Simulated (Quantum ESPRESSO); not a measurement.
# Band extrema and thermoelectric coefficients of GaAs, part 6 of 7

Wanted: the gap, valleys, effective masses and constant-relaxation-time transport of GaAs.

Quantum ESPRESSO 7.5; DFT PBEsol, scalar-relativistic, plane waves, GBRV ultrasoft pseudopotentials.

So far. Step 4 (Ground state): At this level the gap is 0.44 eV on the k-mesh of the self-consistent run, which can miss the band edges. Step 6 (Bands along a path): On this path the gap is direct, 0.44 eV, with the valence top at Γ and the conduction bottom at Γ. The relaxed cell has a = 5.656 Å (conventional setting).

**9. Effective masses**

Central differences along 13 directions give the curvature at each extremum. Two step lengths are used, which the caption names.

Contents of bands.in:

```
&control
  verbosity = 'high'
   calculation = 'bands'
   prefix = 'x'
   outdir = './tmp'
   pseudo_dir = './pseudo'
/
&system
  nbnd = 20
   ibrav = 0
   nat = 2
   ntyp = 2
   ecutwfc = 45.0
   ecutrho = 270.0
   occupations = 'fixed'
/
&electrons
  diago_full_acc = .true.
  diago_thr_init = 1.0d-9
   conv_thr = 1.0d-12
   mixing_beta = 0.7
   electron_maxstep = 100
/
ATOMIC_SPECIES
 As     74.9216  As.upf
 Ga     69.7230  Ga.upf
CELL_PARAMETERS angstrom
     0.000000000    2.827986475    2.827986475
     2.827986475    0.000000000    2.827986475
     2.827986475    2.827986475    0.000000000
ATOMIC_POSITIONS crystal
 As     0.000000000   0.000000000   0.000000000
 Ga     0.250000000   0.250000000   0.250000000
K_POINTS crystal
 212
   0.000000000  0.000000000  0.000000000 1
   0.000000000  0.003600704  0.003600704 1
   0.003600704  0.000000000  0.003600704 1
   0.003600704  0.003600704  0.000000000 1
   0.002546082  0.002546082  0.005092165 1
  -0.002546082  0.002546082  0.000000000 1
   0.002546082  0.005092165  0.002546082 1
  -0.002546082  0.000000000  0.002546082 1
      [... 204 more points cut here ...]
```

On the command line:

```
$ OMP_NUM_THREADS=1 mpirun -n 4 pw.x -nk 4 -in bands.in > bands.out
```

The log of the run:

```text
[banner, memory and clock lines left out]
Program PWSCF v.7.5

     Atomic positions and unit cell read from directory:
     ./tmp/x.save/

     Message from routine setup:
     using ibrav=0 with symmetry is DISCOURAGED, use correct ibrav instead

     G-vector sticks info

     bravais-lattice index     =            0
     lattice parameter (alat)  =       7.5577  a.u.
     unit-cell volume          =     305.2520 (a.u.)^3
     number of atoms/cell      =            2
     number of atomic types    =            2
     number of electrons       =        24.00
     number of Kohn-Sham states=           20
     kinetic-energy cutoff     =      45.0000  Ry
     charge density cutoff     =     270.0000  Ry
     Exchange-correlation= SLA  PW   PSX  PSC
                           (   1   4  10   8   0   0   0)

     celldm(1)=   7.557727  celldm(2)=   0.000000  celldm(3)=   0.000000
     celldm(4)=   0.000000  celldm(5)=   0.000000  celldm(6)=   0.000000

     crystal axes: (cart. coord. in units of alat)
               a(1) = (   0.000000   0.707107   0.707107 )
               a(2) = (   0.707107   0.000000   0.707107 )
               a(3) = (   0.707107   0.707107   0.000000 )

     reciprocal axes: (cart. coord. in units 2 pi/alat)
               b(1) = ( -0.707107  0.707107  0.707107 )
               b(2) = (  0.707107 -0.707107  0.707107 )
               b(3) = (  0.707107  0.707107 -0.707107 )

     PseudoPot. # 1 for As read from file:
     ./pseudo/As.upf
     Pseudo is Ultrasoft + core correction, Zval =  5.0
     Using radial grid of  875 points,  6 beta functions with:
                l(1) =   0
                l(2) =   0
                l(3) =   1
                l(4) =   1
                l(5) =   2
                l(6) =   2
     Q(r) pseudized with  8 coefficients,  rinner =    1.300   1.300   1.300
                                                       1.300   1.300

     PseudoPot. # 2 for Ga read from file:
     ./pseudo/Ga.upf
     Pseudo is Ultrasoft + core correction, Zval = 19.0
     Using radial grid of  871 points,  6 beta functions with:
                l(1) =   0
                l(2) =   0
                l(3) =   1
                l(4) =   1
                l(5) =   2
                l(6) =   2
     Q(r) pseudized with  8 coefficients,  rinner =    1.250   1.250   1.250
                                                       1.250   1.250

     atomic species   valence    mass     pseudopotential
     As                5.00    74.92160     As( 1.00)
     Ga               19.00    69.72300     Ga( 1.00)

     24 Sym. Ops. (no inversion) found

   Cartesian axes

     site n.     atom                  positions (alat units)
         1        As     tau(   1) = (   0.0000000   0.0000000   0.0000000  )
         2        Ga     tau(   2) = (   0.3535534   0.3535534   0.3535534  )

   Crystallographic axes

     site n.     atom                  positions (cryst. coord.)
         1        As     tau(   1) = (  0.0000000  0.0000000  0.0000000  )
         2        Ga     tau(   2) = (  0.2500000  0.2500000  0.2500000  )

     number of k points=   212
                       cart. coord. in units 2pi/alat
        k(    1) = (   0.0000000   0.0000000   0.0000000), wk =   0.0094340
        k(    2) = (   0.0050922  -0.0000000   0.0000000), wk =   0.0094340
        k(    3) = (  -0.0000000   0.0050922   0.0000000), wk =   0.0094340
        k(    4) = (   0.0000000  -0.0000000   0.0050922), wk =   0.0094340
        k(    5) = (   0.0036007   0.0036007  -0.0000000), wk =   0.0094340
        k(    6) = (   0.0036007  -0.0036007  -0.0000000), wk =   0.0094340
        [...]

                       cryst. coord.
        k(    1) = (   0.0000000   0.0000000   0.0000000), wk =   0.0094340
        k(    2) = (   0.0000000   0.0036007   0.0036007), wk =   0.0094340
        k(    3) = (   0.0036007   0.0000000   0.0036007), wk =   0.0094340
        k(    4) = (   0.0036007   0.0036007   0.0000000), wk =   0.0094340
        k(    5) = (   0.0025461   0.0025461   0.0050922), wk =   0.0094340
        k(    6) = (  -0.0025461   0.0025461  -0.0000000), wk =   0.0094340
        [...]

     Dense  grid:    22995 G-vectors     FFT dimensions: (  40,  40,  40)

     Smooth grid:    12387 G-vectors     FFT dimensions: (  36,  36,  36)

     Dynamical RAM for                 wfc:       0.47 MB

     Dynamical RAM for     wfc (w. buffer):       0.47 MB

     Dynamical RAM for           str. fact:       0.70 MB

     Dynamical RAM for           local pot:       0.00 MB

     Dynamical RAM for          nlocal pot:       0.85 MB

     Dynamical RAM for                qrad:       2.64 MB

     Dynamical RAM for          rho,v,vnew:       2.52 MB

     Dynamical RAM for           G-vectors:       1.41 MB

     Dynamical RAM for          h,s,v(r/c):       0.07 MB

     Dynamical RAM for          <psi|beta>:       0.01 MB

     Dynamical RAM for                 psi:       0.95 MB

     Dynamical RAM for                hpsi:       0.95 MB

     Dynamical RAM for                spsi:       0.95 MB

     Dynamical RAM for      wfcinit/wfcrot:       0.96 MB

     Dynamical RAM for           addusdens:      16.66 MB

     The potential is recalculated from file :
     ./tmp/x.save/charge-density

     Starting wfcs are   16 randomized atomic wfcs +    4 random wfcs

     Band Structure Calculation
     Davidson diagonalization with overlap

     Computing kpt #:     1  of    53 on this pool

     Computing kpt #:     2  of    53 on this pool

     Computing kpt #:     3  of    53 on this pool

     Computing kpt #:     4  of    53 on this pool

     Computing kpt #:     5  of    53 on this pool

     Computing kpt #:     6  of    53 on this pool

     Computing kpt #:     7  of    53 on this pool

     Computing kpt #:     8  of    53 on this pool
     c_bands:  1 eigenvalues not converged

     Computing kpt #:     9  of    53 on this pool

     Computing kpt #:    10  of    53 on this pool

     Computing kpt #:    11  of    53 on this pool

     Computing kpt #:    12  of    53 on this pool

     Computing kpt #:    13  of    53 on this pool

     Computing kpt #:    14  of    53 on this pool

     Computing kpt #:    15  of    53 on this pool

     Computing kpt #:    16  of    53 on this pool

[...]
c_bands:  1 eigenvalues not converged

[...]
c_bands:  1 eigenvalues not converged

[...]
c_bands:  1 eigenvalues not converged

[...]
Computing kpt #:    46  of    53 on this pool

     Computing kpt #:    47  of    53 on this pool

     Computing kpt #:    48  of    53 on this pool

     Computing kpt #:    49  of    53 on this pool

     Computing kpt #:    50  of    53 on this pool

     Computing kpt #:    51  of    53 on this pool

     Computing kpt #:    52  of    53 on this pool

     Computing kpt #:    53  of    53 on this pool

     ethr =  1.00E-09,  avg # of iterations = 60.9

     End of band structure calculation

          k = 0.0000 0.0000 0.0000 (  1471 PWs)   bands (ev):

   -86.9822 -86.9822 -86.9822  -7.5956  -7.5956  -7.5956  -7.5151  -7.5151
    -5.6088   7.1401   7.1401   7.1401   7.5820  10.8404  10.8404  10.8404
    14.5729  17.2726  17.2726  18.6231

          k = 0.0051-0.0000 0.0000 (  1471 PWs)   bands (ev):

   -86.9822 -86.9822 -86.9822  -7.5956  -7.5956  -7.5956  -7.5151  -7.5151
    -5.6086   7.1307   7.1394   7.1394   7.5913  10.8396  10.8414  10.8414
    14.5742  17.2676  17.2729  18.6235

          k =-0.0000 0.0051 0.0000 (  1471 PWs)   bands (ev):

   -86.9822 -86.9822 -86.9822  -7.5956  -7.5956  -7.5956  -7.5151  -7.5151
    -5.6086   7.1307   7.1394   7.1394   7.5913  10.8396  10.8414  10.8414
    14.5742  17.2676  17.2729  18.6235

          k = 0.0000-0.0000 0.0051 (  1471 PWs)   bands (ev):

   -86.9822 -86.9822 -86.9822  -7.5956  -7.5956  -7.5956  -7.5151  -7.5151
    -5.6086   7.1307   7.1394   7.1394   7.5913  10.8396  10.8414  10.8414
    14.5742  17.2676  17.2729  18.6236

     [... levels at further points cut ...]
          k = 0.0110-0.0110-0.0110 (  1471 PWs)   bands (ev):

   -86.9822 -86.9822 -86.9822  -7.5959  -7.5956  -7.5956  -7.5151  -7.5151
    -5.6059   7.0227   7.1358   7.1358   7.6874  10.8433  10.8468  10.8468
    14.5913  17.2397  17.2397  18.6034

     XML data file, pseudopotentials, collected wavefunctions
```

Wall time 35 s (4 MPI ranks of Arm Neoverse V1, shared host); peak memory 0.09 GiB.

Numbers from this step:

```
gap                             : 0.4419 eV
least direct gap at the extrema : 0.4419 eV
```

Principal masses from central differences at 0.008 and 0.03 1/Å; none where several bands meet, where no mass tensor could be fitted or where the gap at the point is too small for a parabola; 0.04 and 0.08 1/Å away from Γ, extrapolated to zero step, since the plane-wave count jumps with k. Band extrema:

```
      band     point  k1      k2      k3  valleys in the zone  degeneracy  E - E_VBM (eV)  direct gap there (eV)  m1 (m_e)  m2 (m_e)  m3 (m_e)  DOS mass of one valley (m_e)  conductivity mass (m_e)  non-parabolicity (1/eV)
conduction         Γ   0       0       0                    1           1          0.4419                 0.4419    0.0262    0.0262    0.0262                        0.0262                   0.0262                      2.2
conduction         L   0       0     0.5                    4           1          0.9245                  2.069    0.0991    0.0991      1.67                         0.254                    0.144                     0.35
conduction  Γ-X 0.86   0  0.4301  0.4301                    6           1           1.311                   3.92     0.213     0.213      1.11                          0.37                    0.292                        -
   valence         Γ   0       0       0                    1           3               0                 0.4419         -         -         -                             -                        -                        -
```

Cartesian directions of the cell. Directional masses, by row:

```
      band     point  branch from the edge  offset from the edge (eV)  m along 100 (m_e)  m along 010 (m_e)  m along 001 (m_e)  m along 110 (m_e)  m along 101 (m_e)  m along 011 (m_e)  m along 111 (m_e)
conduction         Γ                     1                          0             0.0261             0.0261             0.0261             0.0262             0.0262             0.0262             0.0262
conduction         L                     1                          0              0.144              0.144              0.144              0.266             0.0992             0.0992              0.111
conduction  Γ-X 0.86                     1                          0               1.12              0.213              0.213              0.358              0.358              0.214              0.292
   valence         Γ                     1                          0               0.34               0.34               0.34               2.45               2.45               2.45                0.8
   valence         Γ                     2                          0               0.34               0.34               0.34               0.34               0.34               0.34                0.8
   valence         Γ                     3                          0              0.026              0.026              0.026             0.0245             0.0245             0.0245              0.024
```

Band alignment, in eV, zero at the valence-band maximum:

```
                     energy (eV)
       conduction Γ         0.44
       conduction L         0.93
conduction Γ-X 0.86         1.31
          valence Γ         0.00
          valence Γ         0.00
          valence Γ         0.00
```

The refined gap is 0.442 eV, within a few meV of the value on the ground-state mesh. The valence top is threefold here, which spin–orbit coupling would split.

[end of part 6 of 7]

[Launcher and loader lines and one remark on files are left out of these logs.]

[Logs are printed without paths, hosts, clocks, repeated set-up lines and the standing remarks that a program may print on its own settings, such as how far it seeks lower states.]

[Hosts, paths, dates, database ids (printed as entryN), source tags and the programs' standing remarks are cut or masked in the printed files.]
